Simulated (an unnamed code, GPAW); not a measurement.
# A Sn chain with a Se atom on top of one atom: relaxation, then transmission at several levels, part 4 of 4

How well does a Sn chain with a Se atom on top of one atom conduct once its atoms have relaxed, and how much do cheaper levels lose?

GPAW 26.7.0 and the unnamed code; unnamed-code plane waves; relaxation of the junction with the lead ends held (the session's first sound run).

So far, transmission at the Fermi level (one spin): step 3 (plane waves, PBE) 0.607; step 5 (GPAW, szp: basis = "szp(dzp)", PBE, GPAW) 0.591; step 6 (minimal basis, PBE, GPAW) 0.586; step 7 (LDA in the dzp basis: xc = "LDA") 0.609; step 8 (the structure as built: geometry = "as built", PBE, GPAW) 1.43.

## Step 11: SCF mesh 1×1×6

The SCF mesh sets the Fermi level of the repeated cell.

This step: GPAW LCAO, PAW setups; Landauer transmission from Green's functions with principal layers (ASE), zero bias (GPAW 26.7.0).

The input, run.py:

```python
import json
import numpy as np
from ase import Atoms
from ase.transport.calculators import TransportCalculator
from gpaw import GPAW, FermiDirac
from gpaw.lcao.tools import get_lcao_hamiltonian
from scipy.linalg import eigh

# The junction with lead layers at both ends, along the third cell vector
device = Atoms(
    ['Sn', 'Sn', 'Sn', 'Sn', 'Sn', 'Sn', 'Sn', 'Se', 'Sn', 'Sn', 'Sn', 'Sn', 'Sn', 'Sn'],
    positions=[
        [4.50000, 4.50000, 1.37500],
        [4.50000, 4.50000, 4.12500],
        [4.50000, 4.50000, 6.87500],
        [4.50000, 4.50000, 9.62500],
        [5.42792, 4.37078, 12.23447],
        [3.69219, 4.61988, 14.67231],
        [3.44722, 4.70755, 18.26027],
        [5.45537, 4.39744, 16.60243],
        [4.65576, 4.51369, 20.98271],
        [3.42304, 4.77427, 23.43443],
        [4.50000, 4.50000, 26.12500],
        [4.50000, 4.50000, 28.87500],
        [4.50000, 4.50000, 31.62500],
        [4.50000, 4.50000, 34.37500]],
    cell=[[9.0, 0.0, 0.0], [0.0, 9.0, 0.0], [0.0, 0.0, 35.75]],
    pbc=True)

# One principal layer of the lead: the first 3 atoms of the device
lead = Atoms(
    ['Sn', 'Sn', 'Sn'],
    positions=[
        [4.50000, 4.50000, 1.37500],
        [4.50000, 4.50000, 4.12500],
        [4.50000, 4.50000, 6.87500]],
    cell=[[9.0, 0.0, 0.0], [0.0, 9.0, 0.0], [0.0, 0.0, 8.25]],
    pbc=True)

settings = dict(mode='lcao', basis='dzp', xc='PBE', h=0.2,
                occupations=FermiDirac(0.1), maxiter=250,
                mixer=dict(beta=0.1, nmaxold=8, weight=100.0),
                convergence=dict(density=0.0001))
energies = np.arange(-2, 2 + 1e-9, 0.025)
eta = 0.0001
n1, n2 = 1, 1
# k and -k transmit alike, so half of the mesh across the current serves
mesh = [(i, j) for i in range(n1) for j in range(n2) if (i, j) <= (-i % n1, -j % n2)]
weights = np.array([1 if (i, j) == (-i % n1, -j % n2) else 2 for i, j in mesh]) / (n1 * n2)

# [... helper functions left out ...]
fermi_lead = ground_state(lead, (1, 1, 14), 'lead.txt')
fermi_device = ground_state(device, (1, 1, 6), 'device.txt')
# [... loop over the mesh left out, but for ...]
        # Shift the lead onto the potential of the device's first layer
        shift = ((H[:, 0, 0] - H0[:, 0, 0]) / S0[0, 0]).real.mean()
# [...]
kT = 8.617333e-5 * 300
bias = [0.1, 0.2, 0.5, 1.0, 1.5, 2.0]
# [... integrals and printing left out ...]
```

The run is started by

```bash
OMP_NUM_THREADS=1 OPENBLAS_NUM_THREADS=1 python run.py
```

The program printed:

```text
basis functions: device 312, principal layer 69
Fermi level: lead -2.9469 eV, device -2.7511 eV; lead shifted by -0.0003 eV
largest coupling past the next layer 3.84e-07 eV, largest misfit of the first layer 0.042 eV
  E-E_F (eV)   T (one spin)  [channel counts left out]
    -2.000    2.8351e-02
    -1.975    2.3989e-02
    -1.950    2.0245e-02
    -1.925    1.7022e-02
    -1.900    1.4242e-02
    -1.875    1.1841e-02
    -1.850    9.7666e-03
    -1.825    7.9735e-03
    -1.800    6.4258e-03
    -1.775    5.0937e-03
    -1.750    3.9525e-03
    -1.725    2.9819e-03
    -1.700    2.1657e-03
    -1.675    1.4911e-03
    -1.650    9.4830e-04
    -1.625    5.3044e-04
[...]
1.825    8.4545e-01
     1.850    8.5325e-01
     1.875    8.6065e-01
     1.900    8.6761e-01
     1.925    8.7406e-01
     1.950    8.7995e-01
     1.975    8.8524e-01
     2.000    8.8988e-01
conductance at 300 K: 0.58324 G0 a cell; thermopower 1.097 uV/K
current from the zero-bias T(E) at 0.1 V: 4.5157 uA
current from the zero-bias T(E) at 0.2 V: 9.0122 uA
current from the zero-bias T(E) at 0.5 V: 22.234 uA
current from the zero-bias T(E) at 1.0 V: 42.96 uA
current from the zero-bias T(E) at 1.5 V: 61.145 uA
current from the zero-bias T(E) at 2.0 V: 76.41 uA
```

Numbers from this step:

| Quantity | Value |
| --- | --- |
| conductance | 0.5832 G₀ |
| largest misfit of the first principal layer | 0.04170 eV |
| shift that aligns the lead | -3.46e-4 eV |
| transmission at the Fermi level (one spin) | 0.5844 |

One spin. Transmission, zone mean against energy, zero at the Fermi level:

```tsv
energy (eV)	transmission, zone mean
-2.000	0.0284
-1.900	0.0142
-1.800	0.00643
-1.700	0.00217
-1.600	2.3e-4
-1.500	2.8e-4
-1.400	0.00283
-1.300	0.0104
-1.200	0.0324
-1.100	0.114
-1.000	0.314
-0.900	0.196
-0.800	0.201
-0.700	0.264
-0.600	0.353
-0.500	0.436
-0.400	0.503
-0.300	0.548
-0.200	0.576
-0.100	0.588
0.000	0.584
0.100	0.571
0.200	0.556
0.300	0.551
0.400	0.560
0.500	0.585
0.600	0.614
0.675	0.623
0.700	0.621
0.800	0.587
0.900	0.551
1.000	0.550
1.100	0.575
1.200	0.609
1.300	0.647
1.400	0.685
1.500	0.725
1.600	0.764
1.700	0.802
1.800	0.837
1.900	0.868
2.000	0.890
```

Not self-consistent under bias; the bias window is split evenly. The current through one cell, from the zero-bias transmission by bias:

```tsv
bias (V)	current through one cell, from the zero-bias transmission (μA)
0.100	4.52
0.200	9.01
0.500	22.2
1.000	43.0
1.500	61.1
2.000	76.4
```

Table of transmission of the three most open eigenchannels by energy, zero at the Fermi level:

```tsv
energy (eV)	channel 1	channel 2	channel 3
-2.000	0.0284	0	0
-1.900	0.0142	0	0
-1.800	0.00643	0	0
-1.700	0.00217	0	0
-1.600	2.3e-4	0	0
-1.500	2.8e-4	0	0
-1.400	0.00283	0	0
-1.300	0.0104	0	0
-1.200	0.0324	0	0
-1.100	0.114	0	0
-1.000	0.314	0	0
-0.900	0.196	0	0
-0.800	0.199	0.00130	1.3e-4
-0.700	0.224	0.0386	9.1e-4
-0.600	0.260	0.0906	0.00181
-0.500	0.296	0.138	0.00300
-0.400	0.325	0.173	0.00452
-0.300	0.345	0.197	0.00643
-0.200	0.351	0.216	0.00876
-0.100	0.344	0.232	0.0115
0.000	0.329	0.241	0.0147
0.100	0.311	0.241	0.0183
0.200	0.297	0.237	0.0223
0.300	0.291	0.233	0.0267
0.400	0.293	0.235	0.0313
0.500	0.307	0.242	0.0358
0.600	0.331	0.243	0.0399
0.700	0.365	0.213	0.0429
0.800	0.406	0.136	0.0444
0.900	0.452	0.0554	0.0440
1.000	0.496	0.0416	0.0119
1.100	0.537	0.0377	1.6e-4
1.200	0.573	0.0331	0.00318
1.300	0.607	0.0284	0.0113
1.400	0.640	0.0240	0.0209
1.500	0.674	0.0308	0.0202
1.600	0.706	0.0409	0.0172
1.700	0.736	0.0511	0.0147
1.800	0.764	0.0608	0.0127
1.900	0.788	0.0683	0.0112
2.000	0.809	0.0710	0.0101
```

The conductance equals that of the dzp run to 0.2 %.

## Step 12: What came out

```
conductance                                        : 0.583 G₀
transmission at the Fermi level, mean of the spins : 0.584
thermopower                                        : about 0 (under 1.5 μV/K)
```

What this shows: In the dzp basis the junction conducts 0.583 G₀ at 300 K, with T = 0.584 a spin at the Fermi level; the sz basis reaches that conductance within 10 %. Relaxation moved atoms by up to 1.9 Å and took the conductance from 1.43 to 0.583 G₀, as a ratio a larger change than the step from dzp to the minimal basis. Plane waves (PBE) give T = 0.607 there. At the Fermi level the three most open eigenchannels pass 0.33, 0.24 and 0.015. Measured against the first run (pw-pbe), the nearest curve is that of dzp (r.m.s. 0.064) and the farthest that of asbuilt (0.93). Wall time: 132 s (pw-pbe), on a shared host; the plane-wave run used 4 threads. Moves of this size go well beyond a change of bond lengths: the free chain atoms or the scatterer took up a new arrangement, and the name in the title describes the start. The leads kept an estimated spacing and the cell its length, so the junction may be under some tension or compression. Spin-orbit coupling is left out, which matters for the heavy atoms here. An evenly spaced straight chain is an idealisation: free chains tend to dimerise, zigzag or, where a band edge lies near the Fermi level, turn magnetic. The currents use the zero-bias T(E) throughout, which holds only while the bias is small against the distance to the nearest feature.

[Logs are printed without paths, hosts, clocks, repeated set-up lines and the standing remarks that a program may print on its own settings, such as how far it seeks lower states.]

[Hosts, paths, dates, database ids (printed as entryN), source tags and the programs' standing remarks are cut or masked in the printed files.]
